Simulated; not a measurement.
## ZnTe2H2: complex band structure

Wanted: the relaxed cell of ZnTe2H2, its band edges and its decay constants. It is built by putting Zn for Cd, Te for O in the CdH2O2 structure of space group P-3m1, with the volume rescaled by atomic radii. The parent structure comes from the Materials Project.

Method: PBE DFT, plane waves, PAW files, in the first sound run; inputs show where later runs differ.

The structure was built from a prototype and need not be the compound's stable phase.

### 1. Set-up

Symmetry: P-3m1, No. 164, trigonal system. The conventional cell has a = 4.209 Å, b = 4.209 Å, c = 5.559 Å, α = 90.00°, β = 90.00°, γ = 120.00°. Nearest to Zn lie 6 Te at 2.77 Å. Nearest to H lie 1 Te at 1.16 Å. Te has 1 H at 1.16 Å and 3 Zn at 2.77 Å nearest. It derives from CdH2O2. Zn for Cd, Te for O in the CdH2O2 structure of space group P-3m1. Farther neighbours and most contacts between anions are not listed.

Structure file:

```cif
data_structure
_symmetry_space_group_name_H-M 'P 1'
_symmetry_Int_Tables_number 1
_cell_length_a 4.2094
_cell_length_b 4.2094
_cell_length_c 5.5594
_cell_angle_alpha 90.000
_cell_angle_beta 90.000
_cell_angle_gamma 120.000
_cell_volume 85.31
loop_
_atom_site_label
_atom_site_type_symbol
_atom_site_fract_x
_atom_site_fract_y
_atom_site_fract_z
_atom_site_occupancy
Zn1 Zn 0.00000 0.00000 0.00000 1
H2 H 0.66667 0.33333 0.55096 1
H3 H 0.33333 0.66667 0.44904 1
Te4 Te 0.66667 0.33333 0.75937 1
Te5 Te 0.33333 0.66667 0.24063 1
```

### 2. Cell and atoms at rest

The substituted atoms don't fit the parent's cell, so cell and atoms relax together. A small smearing keeps the run stable in case the gap closes on the way.

input.yaml reads:

```yaml
crystal:
  lattice:
    - [4.2094487927, 0.0, 0.0]
    - [-2.1047243963, 3.6454895904, 0.0]
    - [0.0, 0.0, 5.5594479354]
  atoms:
    - { symbol: Zn, position: [0.0, 0.0, 0.0] }
    - { symbol: H, position: [0.6666666667, 0.3333333333, 0.55096072] }
    - { symbol: H, position: [0.3333333333, 0.6666666667, 0.44903928] }
    - { symbol: Te, position: [0.6666666667, 0.3333333333, 0.759372] }
    - { symbol: Te, position: [0.3333333333, 0.6666666667, 0.240628] }
kpoints:
  mp_grid: { grid: [6, 6, 4] }
scf:
  occupations: { method: gaussian, width: 0.03 }
hamiltonian:
  xc: pbe
output:
  forces: true
  stress: true
relax:
  f_tol: 0.02
  max_steps: 60
  cell: {}
```

The run is started by

```bash
$ dft run input.yaml --threads 2 --pin off --max-ram 4096MiB --backend cpu --events-out ev --progress --plain --runs-dir out
```

Numbers of over 12 decimals in the logs are rounded to 6 here.

Output:

```text
Engine: dft, aarch64-unknown-linux-gnu
Pseudopotentials: kind: paw
Pseudopotential: Zn, paw, valence charge 12, recommended cutoff 420 eV (normal), Zn.paw
Pseudopotential: H, paw, valence charge 1, recommended cutoff 420 eV (normal), H.paw
Pseudopotential: Te, paw, valence charge 16, recommended cutoff 420 eV (normal), Te.paw
Functional definition: PBE
  parameter kappa = 0.804
  parameter beta = 0.066725
  exchange = pbe_x(kappa = kappa, mu = beta*pi^2/3)
  correlation = pbe_c(beta = beta)
Crystal: 5 atoms, lattice volume = 85.313 Å³
Basis set: ecut = 420 eV, 1657 PW (Γ), exchange–correlation on 60×60×80 points (8 copies of the dense FFT grid, shifted against one another)
Bands: 28, of which v1, the nominal top of the filled ones, is band 23 counted from 1 (22 counted from 0)
Symmetry: 12 space group operations
Space group: P-3m1 (ITA 164), of the structure as read, at distance tolerance 4.4e-5 Å
k-points: 24 of 144
Non-local potential: Zn, projectors of the file, l = 0: 2, l = 1: 2, l = 2: 3, l = 3: 1
Non-local potential: H, projectors of the file, l = 0: 2, l = 1: 1
Non-local potential: Te, projectors of the file, l = 0: 2, l = 1: 2, l = 2: 2, l = 3: 2
PAW form: soft (Blöchl's): semilocal exchange-correlation on the pseudo side does not see the compensation charge
PAW one-centre angular grid: Zn, 590 points (default); XC on 64 Gauss nodes
PAW one-centre angular grid: H, 110 points (default); XC on 64 Gauss nodes
PAW one-centre angular grid: Te, 590 points (default); XC on 64 Gauss nodes
Initial density: superposition of atomic densities (neutral atoms: chi_scale 0, normalization atom), corrected by the library's trained network
Initial wavefunctions: pseudopotential atomic-orbital guess
Functional: x = pbe(κ = 0.804, μ = 0.219515), c = pbe(β = 0.066725)
SCF iter   1: F=—  HF=-17299.675063 eV  |F-HF|=—  |Δ(HF+E_count)|=         —  Δρ=7.15e-3  dr2=5.23e-2  ethr=1.77e-3  ⟨swp⟩=6.9  Hψ=3256  notcnv=0
preconditioner: auto → Resta (q_TF=auto, 2.461 Å⁻¹)  ε∞=4.5  [insulator: Δε(μ)=1.122 eV  Ē_g=10.900 eV  σ=0.030 eV  W_gap=1.00  n_scr=22 (ndim 8)  ℏωp=20.5 eV  f_vac=0.020  D(μ)=0.00/eV (n_scr^D=0)  ε∞_Penn≈4.5]
SCF iter   2: F=—  HF=-17299.663899 eV  |F-HF|=—  |Δ(HF+E_count)|=   1.12e-2  Δρ=3.11e-3  dr2=8.17e-3  ethr=1.14e-4  ⟨swp⟩=3.0  Hψ=1513  notcnv=0  defer=24
SCF iter   3: F=—  HF=-17299.665035 eV  |F-HF|=—  |Δ(HF+E_count)|=   1.14e-3  Δρ=8.78e-4  dr2=6.44e-4  ethr=1.78e-5  ⟨swp⟩=2.6  Hψ=1192  notcnv=0  defer=24
SCF iter   4: F=—  HF=-17299.665476 eV  |F-HF|=—  |Δ(HF+E_count)|=   4.41e-4  Δρ=6.43e-4  dr2=2.80e-4  ethr=1.40e-6  ⟨swp⟩=2.0  Hψ=946  notcnv=0  defer=24
SCF iter   5: F=—  HF=-17299.665438 eV  |F-HF|=—  |Δ(HF+E_count)|=   3.82e-5  Δρ=1.68e-4  dr2=2.88e-5  ethr=6.08e-7  ⟨swp⟩=2.0  Hψ=909  notcnv=0  defer=24
SCF iter   6: F=—  HF=-17299.665487 eV  |F-HF|=—  |Δ(HF+E_count)|=   4.89e-5  Δρ=3.27e-5  dr2=1.20e-6  ethr=6.26e-8  ⟨swp⟩=2.0  Hψ=960  notcnv=0  defer=24
SCF iter   7: F=—  HF=-17299.665490 eV  |F-HF|=—  |Δ(HF+E_count)|=   2.58e-6  Δρ=1.32e-5  dr2=1.63e-7  ethr=2.61e-9  ⟨swp⟩=3.0  Hψ=1200  notcnv=0  defer=24
SCF iter   8: F=-17299.665490 eV  HF=-17299.665490 eV  |F-HF|=1.82e-8  |Δ(HF+E_count)|=   3.39e-7  Δρ=3.53e-6  dr2=1.84e-8  ethr=2.17e-10  ⟨swp⟩=4.7  Hψ=2229  notcnv=0
SCF 1 converged in 8 iterations: F = -17299.665490 eV  dr2 = 1.84e-8
  greatest PAW one-centre occupation: 1.000 electrons in one spin orbital (limit 2), on the Te atom at site 4 (counted from 0), in its partial waves of l = 2
relax step   1: F+E_penalty+E_count = -17299.66549011 eV  Δ(F+E_penalty+E_count) = +0.000e0 eV  max|allowed force component| = 2.834e1 eV/Å  Δτ_max = 0.0000 Å  P = +49.405 GPa  Ω = 85.313 Å³  (8 SCF iters, dr2 threshold 1.00e-7 eV, accepted)
Crystal: 5 atoms, lattice volume = 94.208 Å³
Basis set: ecut = 420 eV, 1825 PW (Γ), exchange–correlation on 60×60×80 points (8 copies of the dense FFT grid, shifted against one another)
Initial density: handed on by an earlier stage of this run
Initial wavefunctions: those handed on with the density
iter 1 solved again at ethr=1.14e-3 eV; its pass at ethr=3.10e-3 eV (dr2=5.24e-1 eV) is discarded
SCF iter   1: F=—  HF=-17309.260454 eV  |F-HF|=—  |Δ(HF+E_count)|=         —  Δρ=3.12e-2  dr2=5.25e-1  ethr=1.14e-3  ⟨swp⟩=1.0  Hψ=4392  notcnv=0
preconditioner: auto → Resta (q_TF=auto, 2.421 Å⁻¹)  ε∞=4.7  [insulator: Δε(μ)=0.868 eV  Ē_g=10.142 eV  σ=0.030 eV  W_gap=1.00  n_scr=22 (ndim 8)  ℏωp=19.5 eV  f_vac=0.061  D(μ)=0.00/eV (n_scr^D=0)  ε∞_Penn≈4.7]
SCF iter   2: F=—  HF=-17309.170204 eV  |F-HF|=—  |Δ(HF+E_count)|=   9.02e-2  Δρ=1.60e-2  dr2=1.38e-1  ethr=1.14e-3  ⟨swp⟩=2.1  Hψ=871  notcnv=0
SCF iter   3: F=—  HF=-17309.147943 eV  |F-HF|=—  |Δ(HF+E_count)|=   2.23e-2  Δρ=1.55e-3  dr2=3.37e-3  ethr=2.99e-4  ⟨swp⟩=2.8  Hψ=1252  notcnv=0  defer=18
SCF iter   4: F=—  HF=-17309.148367 eV  |F-HF|=—  |Δ(HF+E_count)|=   4.23e-4  Δρ=1.05e-3  dr2=8.79e-4  ethr=7.33e-6  ⟨swp⟩=2.0  Hψ=1054  notcnv=0  defer=20
SCF iter   5: F=—  HF=-17309.148241 eV  |F-HF|=—  |Δ(HF+E_count)|=   1.25e-4  Δρ=5.15e-4  dr2=2.36e-4  ethr=1.91e-6  ⟨swp⟩=2.0  Hψ=919  notcnv=0  defer=20
SCF iter   6: F=—  HF=-17309.148349 eV  |F-HF|=—  |Δ(HF+E_count)|=   1.08e-4  Δρ=1.50e-4  dr2=2.72e-5  ethr=5.12e-7  ⟨swp⟩=2.0  Hψ=952  notcnv=0  defer=20
SCF iter   7: F=—  HF=-17309.148387 eV  |F-HF|=—  |Δ(HF+E_count)|=   3.73e-5  Δρ=3.37e-5  dr2=2.00e-6  ethr=5.92e-8  ⟨swp⟩=2.0  Hψ=958  notcnv=0  defer=20
SCF iter   8: F=-17309.148392 eV  HF=-17309.148392 eV  |F-HF|=3.17e-7  |Δ(HF+E_count)|=   5.13e-6  Δρ=9.39e-6  dr2=1.56e-7  ethr=1.09e-9  ⟨swp⟩=5.1  Hψ=2685  notcnv=0
SCF 2 converged in 8 iterations: F = -17309.148392 eV  dr2 = 1.56e-7
  greatest PAW one-centre occupation: 0.998 electrons in one spin orbital (limit 2), on the Te atom at site 4 (counted from 0), in its partial waves of l = 2
relax step   2: F+E_penalty+E_count = -17309.14839223 eV  Δ(F+E_penalty+E_count) = -9.483e0 eV  max|allowed force component| = 4.002e0 eV/Å  Δτ_max = 0.1572 Å  P = +12.376 GPa  Ω = 94.208 Å³  energy of the carried Pulay correction = -8.687e-3 eV  (8 SCF iters, dr2 threshold 5.00e-7 eV, accepted)
Crystal: 5 atoms, lattice volume = 102.066 Å³
Basis set: ecut = 420 eV, 1983 PW (Γ), exchange–correlation on 60×60×80 points (8 copies of the dense FFT grid, shifted against one another)
iter 1 solved again at ethr=1.04e-4 eV; its pass at ethr=3.10e-3 eV (dr2=4.81e-2 eV) is discarded
SCF iter   1: F=—  HF=-17309.750145 eV  |F-HF|=—  |Δ(HF+E_count)|=         —  Δρ=7.63e-3  dr2=4.87e-2  ethr=1.04e-4  ⟨swp⟩=1.5  Hψ=4252  notcnv=0
[...]
relax step  10: F+E_penalty+E_count = -17310.06806250 eV  Δ(F+E_penalty+E_count) = -3.728e-2 eV  max|allowed force component| = 2.381e-3 eV/Å  Δτ_max = 0.0000 Å  P = +0.397 GPa  Ω = 112.863 Å³  stress off target by 8.74e-1 GPa  SCF on the basis re-selected at this cell (its energy is not comparable with the rows above)  (9 SCF iters)
relax step  11: F+E_penalty+E_count = -17310.08014002 eV  Δ(F+E_penalty+E_count) = -1.208e-2 eV  max|allowed force component| = 2.516e-2 eV/Å  Δτ_max = 0.0640 Å  P = +0.343 GPa  Ω = 115.499 Å³  energy of the carried Pulay correction = -1.252e-3 eV  (6 SCF iters, dr2 threshold 5.00e-7 eV, accepted)
relax step  12: F+E_penalty+E_count = -17310.09083612 eV  Δ(F+E_penalty+E_count) = -1.070e-2 eV  max|allowed force component| = 7.892e-2 eV/Å  Δτ_max = 0.0862 Å  P = +0.119 GPa  Ω = 119.794 Å³  energy of the carried Pulay correction = -3.415e-3 eV  (7 SCF iters, dr2 threshold 5.00e-7 eV, accepted)
relax step  13: F+E_penalty+E_count = -17310.09343163 eV  Δ(F+E_penalty+E_count) = -2.596e-3 eV  max|allowed force component| = 6.017e-2 eV/Å  Δτ_max = 0.1028 Å  P = +0.271 GPa  Ω = 124.280 Å³  energy of the carried Pulay correction = -5.839e-3 eV  (7 SCF iters, dr2 threshold 3.89e-7 eV, accepted)
relax step  14: F+E_penalty+E_count = -17310.09410696 eV  Δ(F+E_penalty+E_count) = -6.753e-4 eV  max|allowed force component| = 3.792e-2 eV/Å  Δτ_max = 0.0068 Å  P = -0.044 GPa  Ω = 125.307 Å³  energy of the carried Pulay correction = -6.423e-3 eV  (5 SCF iters, dr2 threshold 5.00e-7 eV, accepted)
relax step  15: F+E_penalty+E_count = -17310.09407244 eV  Δ(F+E_penalty+E_count) = +3.452e-5 eV  max|allowed force component| = 2.109e-2 eV/Å  Δτ_max = 0.0066 Å  P = +0.024 GPa  Ω = 125.565 Å³  energy of the carried Pulay correction = -6.566e-3 eV  (5 SCF iters, dr2 threshold 9.37e-8 eV, accepted)
relax step  16: F+E_penalty+E_count = -17310.09412651 eV  Δ(F+E_penalty+E_count) = -5.407e-5 eV  max|allowed force component| = 2.571e-4 eV/Å  Δτ_max = 0.0018 Å  P = +0.006 GPa  Ω = 125.527 Å³  energy of the carried Pulay correction = -6.542e-3 eV  (5 SCF iters, dr2 threshold 2.78e-8 eV, accepted)
relax step  17: F+E_penalty+E_count = -17310.10194825 eV  Δ(F+E_penalty+E_count) = -7.822e-3 eV  max|allowed force component| = 4.537e-3 eV/Å  Δτ_max = 0.0000 Å  P = +0.031 GPa  Ω = 125.527 Å³  stress off target by 1.03e-1 GPa  SCF on the basis re-selected at this cell (its energy is not comparable with the rows above)  (9 SCF iters)
relax step  18: F+E_penalty+E_count = -17310.10197265 eV  Δ(F+E_penalty+E_count) = -2.440e-5 eV  max|allowed force component| = 4.268e-3 eV/Å  Δτ_max = 0.0259 Å  P = +0.029 GPa  Ω = 126.837 Å³  energy of the carried Pulay correction = -5.450e-4 eV  (7 SCF iters, dr2 threshold 2.64e-8 eV, accepted)
relax step  19: F+E_penalty+E_count = -17310.10161020 eV  Δ(F+E_penalty+E_count) = +3.624e-4 eV  max|allowed force component| = 5.656e-3 eV/Å  Δτ_max = 0.0246 Å  P = +0.027 GPa  Ω = 128.189 Å³  energy of the carried Pulay correction = -1.116e-3 eV  (9 SCF iters, accepted)
relax step  20: F+E_penalty+E_count = -17310.10147838 eV  Δ(F+E_penalty+E_count) = +1.318e-4 eV  max|allowed force component| = 4.126e-4 eV/Å  Δτ_max = 0.0050 Å  P = +0.006 GPa  Ω = 128.536 Å³  energy of the carried Pulay correction = -1.263e-3 eV  (8 SCF iters, accepted)
iter 1 solved again at ethr=5.92e-7 eV; its pass at ethr=3.10e-3 eV (dr2=2.72e-4 eV) is discarded
SCF iter   1: F=—  HF=-17310.098658 eV  |F-HF|=—  |Δ(HF+E_count)|=         —  Δρ=2.41e-4  dr2=2.28e-6  ethr=5.92e-7  ⟨swp⟩=3.0  Hψ=4924  notcnv=0
preconditioner: auto → Resta (q_TF=auto, 2.299 Å⁻¹)  ε∞=4.2  [insulator: Δε(μ)=0.638 eV  Ē_g=9.380 eV  σ=0.030 eV  W_gap=1.00  n_scr=22 (ndim 8)  ℏωp=16.7 eV  f_vac=0.211  D(μ)=0.00/eV (n_scr^D=0)  ε∞_Penn≈4.2]
SCF iter   2: F=—  HF=-17310.101582 eV  |F-HF|=—  |Δ(HF+E_count)|=   2.92e-3  Δρ=1.24e-4  dr2=9.19e-7  ethr=4.95e-9  ⟨swp⟩=2.9  Hψ=1130  notcnv=0
SCF iter   3: F=—  HF=-17310.102723 eV  |F-HF|=—  |Δ(HF+E_count)|=   1.14e-3  Δρ=2.87e-5  dr2=1.20e-7  ethr=2.00e-9  ⟨swp⟩=2.8  Hψ=1074  notcnv=0
SCF iter   4: F=—  HF=-17310.102784 eV  |F-HF|=—  |Δ(HF+E_count)|=   6.10e-5  Δρ=4.62e-6  dr2=1.06e-8  ethr=2.62e-10  ⟨swp⟩=2.0  Hψ=965  notcnv=0
SCF iter   5: F=—  HF=-17310.102785 eV  |F-HF|=—  |Δ(HF+E_count)|=   1.06e-6  Δρ=1.38e-6  dr2=2.43e-9  ethr=2.30e-11  ⟨swp⟩=2.0  Hψ=948  notcnv=0
SCF iter   6: F=—  HF=-17310.102785 eV  |F-HF|=—  |Δ(HF+E_count)|=   7.77e-8  Δρ=5.13e-7  dr2=5.38e-10  ethr=5.29e-12  ⟨swp⟩=2.0  Hψ=952  notcnv=0
SCF iter   7: F=—  HF=-17310.102785 eV  |F-HF|=—  |Δ(HF+E_count)|=   9.39e-9  Δρ=1.59e-7  dr2=6.10e-11  ethr=1.17e-12  ⟨swp⟩=2.1  Hψ=946  notcnv=0
SCF iter   8: F=-17310.102785 eV  HF=-17310.102785 eV  |F-HF|=8.00e-11  |Δ(HF+E_count)|=  2.07e-10  Δρ=6.55e-8  dr2=5.90e-12  ethr=1.00e-12  ⟨swp⟩=4.9  Hψ=2266  notcnv=0
SCF 21 converged in 8 iterations: F = -17310.102785 eV  dr2 = 5.90e-12
relax step  21: F+E_penalty+E_count = -17310.10278544 eV  Δ(F+E_penalty+E_count) = -1.307e-3 eV  max|allowed force component| = 2.609e-4 eV/Å  Δτ_max = 0.0000 Å  P = +0.005 GPa  Ω = 128.536 Å³  stress off target by 7.84e-3 GPa  SCF on the basis re-selected at this cell (its energy is not comparable with the rows above)  (8 SCF iters)
basis re-selected at this cell: Δ(F+E_penalty+E_count) = -1.307e-3 eV, ΔP = -0.002 GPa vs the last step (what re-selecting the basis moved, of the pressure what is left beyond the Pulay correction that the steps carried, after the strain that the cell walked since its last selection, with what the two solves' SCF thresholds leave and, on support functions, any second-order correction that the steps lacked; it is no m [...]
SCF converged after 8 iterations
Free energy (F): -17310.102785 eV
Harris-Foulkes:  -17310.102785 eV  (|F-HF|=8.00e-11)
Internal energy: -17310.102785 eV  (E = F + TS)
E sigma→0 (E₀):  -17310.102785 eV
Fermi energy:    4.606003 eV
--- Per-component energies (eV) ---
  E_band       = -675.280920
  E_kinetic    = 515.863420
  E_local      = -6399.136041  (includes V_loc(G=0)·N_el)
  E_nonlocal   = -1.072510
  E_hartree    = 3325.933686
  E_xc         = -400.740131
  E_vxc        = -279.414493  (∫ρ·V_xc dr)
  E_paw        = -11156.613371  (= ΣΔE_a)
  E_vpaw       = -1163.385549  (= ΣTr[D̂ρ^β])
  E_aug_tail   = -0.002989  (compensation charges beyond the density's cutoff)
  E_ewald      = -3194.334850
  E_smearing   = -0.000000  (= −TS)
  E_closure    = -0.000000  (closes the sum)
  Σ components = -17310.102785   (vs F -17310.102785, Δ=0.00e0)
--- Forces (eV/Å), atoms counted from 1 ---
  atom   1  Zn    -0.00000000     0.00000000     0.00000000
  atom   2  H     -0.00000000    -0.00000000    -0.00023495
  atom   3  H      0.00000000     0.00000000     0.00023495
  atom   4  Te     0.00000000     0.00000000    -0.00026092
  atom   5  Te    -0.00000000    -0.00000000     0.00026092
  max |Σ_I F_I| component: 1.45e-19 eV/Å
--- Stress (GPa, compression-positive) ---
        0.002839      -0.000000      -0.000000
       -0.000000       0.002839      -0.000000
       -0.000000      -0.000000       0.007842
  P = ⅓ Tr σ = 0.0045 GPa (0.045 kbar)
--- Relaxed structure (18 steps of the walk, 18 accepted, 3 SCFs on fresh bases) ---
  F+E_penalty+E_count = -17310.10278544 eV   max|allowed force component| = 2.609e-4 eV/Å   (the final SCF, on the basis selected at the relaxed cell)
  cell:  # Å, volume = 128.5357 Å³
    - [4.454685, -3.054915680754999e-11, 6.287079530479805e-17]
    - [-2.227342, 3.857870, 2.30123082369408e-17]
    - [8.303389122184843e-17, 8.303389121957078e-17, 7.479272]
  atoms:
    - { symbol: Zn, position: [0, 0, -1.5903860993678202e-18] }
    - { symbol: H, position: [0.666667, 0.333333, 0.594076] }
    - { symbol: H, position: [0.333333, 0.666667, 0.405924] }
    - { symbol: Te, position: [0.666667, 0.333333, 0.819587] }
    - { symbol: Te, position: [0.333333, 0.666667, 0.180413] }
```

Wall time 40 s (2 threads of Arm Neoverse V2, shared host); peak memory 0.43 GiB; 77 s of CPU time.

Relaxation path:

```
step  energy less that of the first step (eV)  largest force component (eV/Å)  pressure (GPa)  volume (Å³)
   1                                   0.0000                         28.3378           49.40        85.31
   2                                  -9.4829                          4.0022           12.38        94.21
   3                                 -10.0710                          2.3875            4.87       102.07
   4                                 -10.3082                          0.5741            0.73       115.26
   5                                 -10.3529                          0.2240           -0.20       114.03
   6                                 -10.3601                          0.1137           -0.29       114.71
   7                                 -10.3641                          0.0686           -0.14       113.63
   8                                 -10.3652                          0.0191            0.04       112.71
   9                                 -10.3653                          0.0005            0.00       112.86
 10*                                 -10.4026                          0.0024            0.40       112.86
  11                                 -10.4146                          0.0252            0.34       115.50
  12                                 -10.4253                          0.0789            0.12       119.79
  13                                 -10.4279                          0.0602            0.27       124.28
  14                                 -10.4286                          0.0379           -0.04       125.31
  15                                 -10.4286                          0.0211            0.02       125.56
  16                                 -10.4286                          0.0003            0.01       125.53
 17*                                 -10.4365                          0.0045            0.03       125.53
  18                                 -10.4365                          0.0043            0.03       126.84
  19                                 -10.4361                          0.0057            0.03       128.19
  20                                 -10.4360                          0.0004            0.01       128.54
 21*                                 -10.4373                          0.0003            0.00       128.54
```

Relaxation steps marked * repeat the geometry before them on a plane-wave basis chosen anew for their cell, so energy and pressure can jump there.

The run keeps the 12 symmetry operations that it works with, so distortions that break them were not tested.

```
     cell as run  before  after   change
           a (Å)   4.209  4.455   +5.8 %
           b (Å)   4.209  4.455   +5.8 %
           c (Å)   5.559  7.479  +34.5 %
volume (Å³/atom)   17.06  25.71  +50.7 %
```

The atoms that moved most (Å, as changes of fractional coordinates times the final cell):

```
atom     dx     dy      dz  length
 Te4  0.000  0.000   0.450   0.450
 Te5  0.000  0.000  -0.450   0.450
  H3  0.000  0.000  -0.322   0.322
  H2  0.000  0.000   0.322   0.322
```

Numbers from this step:

| Quantity | Value |
| --- | --- |
| free energy | -17310.1028 eV |
| Fermi energy | 4.606 eV |
| pressure | 0.004506 GPa |

The largest force component on a free atom ends at 2.6e-4 eV/Å.

(Continued in part 2 of 4.)

[Logs are printed without paths, hosts, clocks, repeated set-up lines and the standing remarks that a program may print on its own settings, such as how far it seeks lower states.]

[Hosts, paths, dates, database ids (printed as entryN), source tags and the programs' standing remarks are cut or masked in the printed files.]
